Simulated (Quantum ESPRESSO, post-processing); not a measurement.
# 2H-TaSe2, 1 layer: vacuum convergence, part 3 of 3

Aim: how far one choice must go before the vacuum level and the energy of 2H-TaSe2, 1 layer stand still, and what it costs.

Quantum ESPRESSO 7.5; plane-wave DFT, PBE, SG15 norm-conserving pseudopotentials.

So far. Step 9 (Electrostatic potential): Counted from each run's own zero (the Fermi level), the vacuum level differs from the first run's by +1 meV.

### 10. Ground state: 10 Å of vacuum

c8.in

```
&control
  prefix = 'c8'
  outdir = './out'
  pseudo_dir = './pseudo'
  calculation = 'scf'
  tprnfor = .true.
/
&system
  ibrav = 0
  nat = 3
  ntyp = 2
  ecutwfc = 60
  ecutrho = 240
  occupations = 'smearing'
  smearing = 'fd'
  degauss = 0.004
  nspin = 2
  starting_magnetization(2) = 0.17
/
&electrons
  conv_thr = 1e-07
  mixing_beta = 0.4
  electron_maxstep = 120
  mixing_mode = 'local-TF'
/
ATOMIC_SPECIES
  Se  78.9710  Se_ONCV_PBE-1.2.upf
  Ta  180.9479  Ta_ONCV_PBE-1.2.upf
CELL_PARAMETERS angstrom
  3.47000000000000 0.00000000000000 0.00000000000000
  -1.73500000000000 3.00510815113200 0.00000000000000
  0.00000000000000 0.00000000000000 13.76768717738969
ATOMIC_POSITIONS crystal
  Se  0.333333333333 0.666666666667 0.363169204499
  Ta  0.000000000000 0.000000000000 0.500000000000
  Se  0.333333333333 0.666666666667 0.636830795501
K_POINTS automatic
  12 12 1 0 0 0
```

The run is started by

```console
$ OMP_NUM_THREADS=1 mpirun -n 4 pw.x -nk 4 -in c8.in > c8.out
```

What it wrote:

```text
[banner, memory and clock lines left out]
Program PWSCF v.7.5 starts
[...]
Message from routine setup:
[...]
number of electrons       =        39.00
     number of Kohn-Sham states=           24
     kinetic-energy cutoff     =      60.0000  Ry
     charge density cutoff     =     240.0000  Ry
[...]
number of k points=    19  Fermi-Dirac smearing, width (Ry)=  0.0040
[...]
Dense  grid:    60669 G-vectors     FFT dimensions: (  36,  36, 135)
[...]
negative rho (up, down):  6.931E-05 6.189E-05
     Starting wfcs are random
[...]
negative rho (up, down):  1.805E-08 1.012E-08
[...]
estimated scf accuracy    <       0.55335742 Ry
     total magnetization       =     0.88 Bohr mag/cell
     absolute magnetization    =     1.14 Bohr mag/cell
[...]
negative rho (up, down):  3.262E-06 3.320E-06
[...]
estimated scf accuracy    <       0.19980473 Ry
     total magnetization       =     0.84 Bohr mag/cell
     absolute magnetization    =     1.04 Bohr mag/cell
[...]
negative rho (up, down):  1.226E-06 1.370E-06
[...]
estimated scf accuracy    <       0.01333488 Ry
     total magnetization       =     0.68 Bohr mag/cell
     absolute magnetization    =     0.74 Bohr mag/cell
[...]
estimated scf accuracy    <       0.00604222 Ry
     total magnetization       =     0.68 Bohr mag/cell
     absolute magnetization    =     0.72 Bohr mag/cell
[...]
estimated scf accuracy    <       0.00173755 Ry
     total magnetization       =     0.57 Bohr mag/cell
     absolute magnetization    =     0.58 Bohr mag/cell
[...]
negative rho (up, down):  4.615E-07 4.465E-07
[...]
estimated scf accuracy    <       0.00019620 Ry
     total magnetization       =     0.54 Bohr mag/cell
     absolute magnetization    =     0.55 Bohr mag/cell
[...]
negative rho (up, down):  4.402E-07 4.418E-07
[...]
estimated scf accuracy    <       0.00073788 Ry
     total magnetization       =     0.45 Bohr mag/cell
     absolute magnetization    =     0.46 Bohr mag/cell
[...]
estimated scf accuracy    <       0.00031738 Ry
     total magnetization       =     0.38 Bohr mag/cell
     absolute magnetization    =     0.39 Bohr mag/cell
[...]
estimated scf accuracy    <       0.00003320 Ry
     total magnetization       =     0.28 Bohr mag/cell
     absolute magnetization    =     0.29 Bohr mag/cell
[...]
estimated scf accuracy    <       0.00005614 Ry
     total magnetization       =     0.24 Bohr mag/cell
     absolute magnetization    =     0.25 Bohr mag/cell
[...]
estimated scf accuracy    <       0.00000458 Ry
     total magnetization       =     0.23 Bohr mag/cell
     absolute magnetization    =     0.23 Bohr mag/cell
[...]
negative rho (up, down):  1.130E-05 1.443E-05
[...]
estimated scf accuracy    <       0.00000739 Ry
     total magnetization       =     0.21 Bohr mag/cell
     absolute magnetization    =     0.21 Bohr mag/cell
[...]
negative rho (up, down):  8.991E-06 1.058E-05
[...]
estimated scf accuracy    <       0.00000088 Ry
     total magnetization       =     0.15 Bohr mag/cell
     absolute magnetization    =     0.15 Bohr mag/cell
[...]
estimated scf accuracy    <       0.00000017 Ry
     total magnetization       =     0.10 Bohr mag/cell
     absolute magnetization    =     0.11 Bohr mag/cell
[...]
estimated scf accuracy    <       0.00000011 Ry
     total magnetization       =     0.04 Bohr mag/cell
     absolute magnetization    =     0.04 Bohr mag/cell
[...]
the Fermi energy is     2.8848 ev
!    total energy              =    -534.61900658 Ry
     estimated scf accuracy    <       0.00000005 Ry
     smearing contrib. (-TS)   =      -0.00259365 Ry
     internal energy E=F+TS    =    -534.61641293 Ry
[...]
one-electron contribution =   -1379.50067479 Ry
     hartree contribution      =     699.56549116 Ry
     xc contribution           =     -48.59604418 Ry
     ewald contribution        =     193.91481488 Ry
     total magnetization       =     0.04 Bohr mag/cell
     absolute magnetization    =     0.04 Bohr mag/cell
     convergence has been achieved in  16 iterations
[...]
Total force =     0.133335     Total SCF correction =     0.000239
[...]
```

Run time: 55 s. Hardware: 4 MPI ranks of Arm Neoverse V2, shared host; peak memory 0.61 GiB; 3.7 min of CPU time.

Read from the output:

| Property | Result |
| --- | --- |
| free energy | -7273.8621 eV |
| energy at zero smearing | -7273.8445 eV |
| Fermi energy | 2.885 eV |
| magnetization | 0.04 μB |
| absolute magnetization | 0.04 μB |
| site moments | 0.0022, 0.0206, 0.0022 μB |

The program's own clock; routines nest. Time by routine:

```csv
routine,wall time (s),calls
PWSCF,54.68,1
electrons,53.35,1
c_bands,41.53,16
cegterg,37.81,160
h_psi,31.95,737
fftw,29.01,27962
vloc_psi,27.33,737
sum_band,5.03,16
mix_rho,4.8,16
ffts,3.12,1539
calbec,2.39,777
add_vuspsi,2.31,737
h_psi:calbec,2.23,737
v_of_rho,1.88,17
```

### 11. Potential by pp.x

c8.pot.in

```
&inputpp
  prefix = 'c8'
  outdir = './out'
  filplot = 'c8.pot.dat'
  plot_num = 11
/
```

The run is started by

```console
$ OMP_NUM_THREADS=1 mpirun -n 4 pp.x -in c8.pot.in > c8.pot.out
```

It took 0.66 s on 4 MPI ranks; peak memory 0.12 GiB.

Counted from each run's own zero (the Fermi level), the vacuum level differs from the first run's by +0 meV.

### 12. Ground state: 8 Å of vacuum

c10.in, as its differences from the input of step 10:

```diff
@@ -1,3 +1,3 @@
 &control
-  prefix = 'c8'
+  prefix = 'c10'
   outdir = './out'
@@ -31,7 +31,7 @@
   -1.73500000000000 3.00510815113200 0.00000000000000
-  0.00000000000000 0.00000000000000 13.76768717738969
+  0.00000000000000 0.00000000000000 11.76768717738969
 ATOMIC_POSITIONS crystal
-  Se  0.333333333333 0.666666666667 0.363169204499
+  Se  0.333333333333 0.666666666667 0.339913862402
   Ta  0.000000000000 0.000000000000 0.500000000000
-  Se  0.333333333333 0.666666666667 0.636830795501
+  Se  0.333333333333 0.666666666667 0.660086137598
 K_POINTS automatic
```

The run is started by

```console
$ OMP_NUM_THREADS=1 mpirun -n 4 pw.x -nk 4 -in c10.in > c10.out
```

What it wrote:

```text
[banner, memory and clock lines left out]
Program PWSCF v.7.5 starts
[...]
Message from routine setup:
[...]
number of electrons       =        39.00
     number of Kohn-Sham states=           24
     kinetic-energy cutoff     =      60.0000  Ry
     charge density cutoff     =     240.0000  Ry
[...]
number of k points=    19  Fermi-Dirac smearing, width (Ry)=  0.0040
[...]
Dense  grid:    51925 G-vectors     FFT dimensions: (  36,  36, 120)
[...]
negative rho (up, down):  5.571E-05 5.082E-05
     Starting wfcs are random
[...]
negative rho (up, down):  1.453E-09 1.298E-08
[...]
estimated scf accuracy    <       0.55410350 Ry
     total magnetization       =     0.89 Bohr mag/cell
     absolute magnetization    =     1.14 Bohr mag/cell
[...]
negative rho (up, down):  2.698E-06 2.701E-06
[...]
estimated scf accuracy    <       0.19957753 Ry
     total magnetization       =     0.84 Bohr mag/cell
     absolute magnetization    =     1.04 Bohr mag/cell
[...]
negative rho (up, down):  5.243E-07 6.465E-07
[...]
estimated scf accuracy    <       0.01328420 Ry
     total magnetization       =     0.69 Bohr mag/cell
     absolute magnetization    =     0.74 Bohr mag/cell
[...]
estimated scf accuracy    <       0.00564551 Ry
     total magnetization       =     0.68 Bohr mag/cell
     absolute magnetization    =     0.72 Bohr mag/cell
[...]
estimated scf accuracy    <       0.00153186 Ry
     total magnetization       =     0.57 Bohr mag/cell
     absolute magnetization    =     0.58 Bohr mag/cell
[...]
estimated scf accuracy    <       0.00017039 Ry
     total magnetization       =     0.54 Bohr mag/cell
     absolute magnetization    =     0.55 Bohr mag/cell
[...]
estimated scf accuracy    <       0.00065227 Ry
     total magnetization       =     0.45 Bohr mag/cell
     absolute magnetization    =     0.46 Bohr mag/cell
[...]
estimated scf accuracy    <       0.00026571 Ry
     total magnetization       =     0.39 Bohr mag/cell
     absolute magnetization    =     0.39 Bohr mag/cell
[...]
estimated scf accuracy    <       0.00001909 Ry
     total magnetization       =     0.30 Bohr mag/cell
     absolute magnetization    =     0.31 Bohr mag/cell
[...]
estimated scf accuracy    <       0.00003765 Ry
     total magnetization       =     0.27 Bohr mag/cell
     absolute magnetization    =     0.27 Bohr mag/cell
[...]
estimated scf accuracy    <       0.00000644 Ry
     total magnetization       =     0.25 Bohr mag/cell
     absolute magnetization    =     0.25 Bohr mag/cell
[...]
estimated scf accuracy    <       0.00001308 Ry
     total magnetization       =     0.23 Bohr mag/cell
     absolute magnetization    =     0.23 Bohr mag/cell
[...]
estimated scf accuracy    <       0.00000044 Ry
     total magnetization       =     0.14 Bohr mag/cell
     absolute magnetization    =     0.14 Bohr mag/cell
[...]
estimated scf accuracy    <       0.00000027 Ry
     total magnetization       =     0.12 Bohr mag/cell
     absolute magnetization    =     0.12 Bohr mag/cell
[...]
estimated scf accuracy    <       0.00000018 Ry
     total magnetization       =     0.02 Bohr mag/cell
     absolute magnetization    =     0.03 Bohr mag/cell
[...]
the Fermi energy is     4.2718 ev
!    total energy              =    -534.61892604 Ry
     estimated scf accuracy    <       0.00000009 Ry
     smearing contrib. (-TS)   =      -0.00260523 Ry
     internal energy E=F+TS    =    -534.61632081 Ry
[...]
one-electron contribution =   -1086.31139597 Ry
     hartree contribution      =     554.96062440 Ry
     xc contribution           =     -48.59635032 Ry
     ewald contribution        =      45.33080109 Ry
     total magnetization       =     0.03 Bohr mag/cell
     absolute magnetization    =     0.03 Bohr mag/cell
     convergence has been achieved in  16 iterations
[...]
Total force =     0.133329     Total SCF correction =     0.000185
[...]
```

Elapsed: 46 s, on 4 MPI ranks; peak memory 0.52 GiB.

Numbers from this step:

```
free energy             : -7273.8610 eV
energy at zero smearing : -7273.8433 eV
Fermi energy            : 4.272 eV
magnetization           : 0.03 μB
absolute magnetization  : 0.03 μB
site moments            : 0.0015, 0.0145, 0.0015 μB
```

The program's own clock; routines nest. Time by routine:

```csv
routine,wall time (s),calls
PWSCF,45.6,1
electrons,44.43,1
c_bands,35.17,16
cegterg,32.06,160
h_psi,26.96,759
fftw,24.31,27960
vloc_psi,23.01,759
sum_band,4.24,16
mix_rho,3.27,16
calbec,2.05,799
ffts,2.04,1321
add_vuspsi,1.98,759
h_psi:calbec,1.91,759
v_of_rho,1.64,17
```

### 13. Electrostatic potential

c10.pot.in

```
&inputpp
  prefix = 'c10'
  outdir = './out'
  filplot = 'c10.pot.dat'
  plot_num = 11
/
```

The run is started by

```console
$ OMP_NUM_THREADS=1 mpirun -n 4 pp.x -in c10.pot.in > c10.pot.out
```

It took 0.67 s on 4 MPI ranks; peak memory 0.12 GiB.

This step gave:

```
potential in the middle of the vacuum, over the Fermi level : 5.257 eV
```

Counted from each run's own zero (the Fermi level), the vacuum level differs from the first run's by -7 meV.

### 14. The series side by side

All levels:

```csv
level,vacuum level over the Fermi level (eV),its change from the first (meV),energy from the first (meV an atom),SCF iterations,wall time (s),peak memory (GiB),CPU time (s)
24 Å of vacuum,5.265,0,0,16,117.4,1.03,469.3
18 Å of vacuum,5.264,-0.2078,-0.004626,16,91.3,0.83,364.9
14 Å of vacuum,5.265,0.8116,0.003039,17,78.44,0.7,313.4
12 Å of vacuum,5.265,0.8123,0.001111,17,65.48,0.62,261.6
10 Å of vacuum,5.265,0.03138,0.04061,16,55.21,0.61,220.5
8 Å of vacuum,5.257,-7.241,0.4321,16,46.12,0.52,184.2
```

### 15. Summary of results

| Property | Result |
| --- | --- |
| vacuum level over the Fermi level, 24 Å of vacuum | 5.265 eV |
| cheapest step of the main series that, with all steps before it, keeps the vacuum level within 20 meV of the first | 8 Å of vacuum: -7 meV, 3.1 min of CPU time against 7.8 min |
| setting with the largest shift of the level | 8 Å of vacuum: -7 meV |

**Reading.** The cheapest step of the main series that, with all steps before it, keeps the vacuum level within 20 meV of the first is 8 Å of vacuum: -7 meV, 3.1 min of CPU time against 7.8 min. Over the series the energy moves by up to 0.432 meV an atom and the vacuum level by up to 7 meV. The level is read in the middle of the vacuum, where a short gap still holds the tails of both faces. The times come from a shared host and are rough. Peak memory is sampled during the run and can miss the peak. The geometry is as built, not relaxed.

[Logs are printed without paths, hosts, clocks, repeated set-up lines and the standing remarks that a program may print on its own settings, such as how far it seeks lower states.]

[Hosts, paths, dates, database ids (printed as entryN), source tags and the programs' standing remarks are cut or masked in the printed files.]

[Maps of the electrostatic potential energy from the unnamed code leave out the sawtooth potential of an applied field or a dipole correction, so their vacuum need not be flat; planar profiles and work functions include it.]
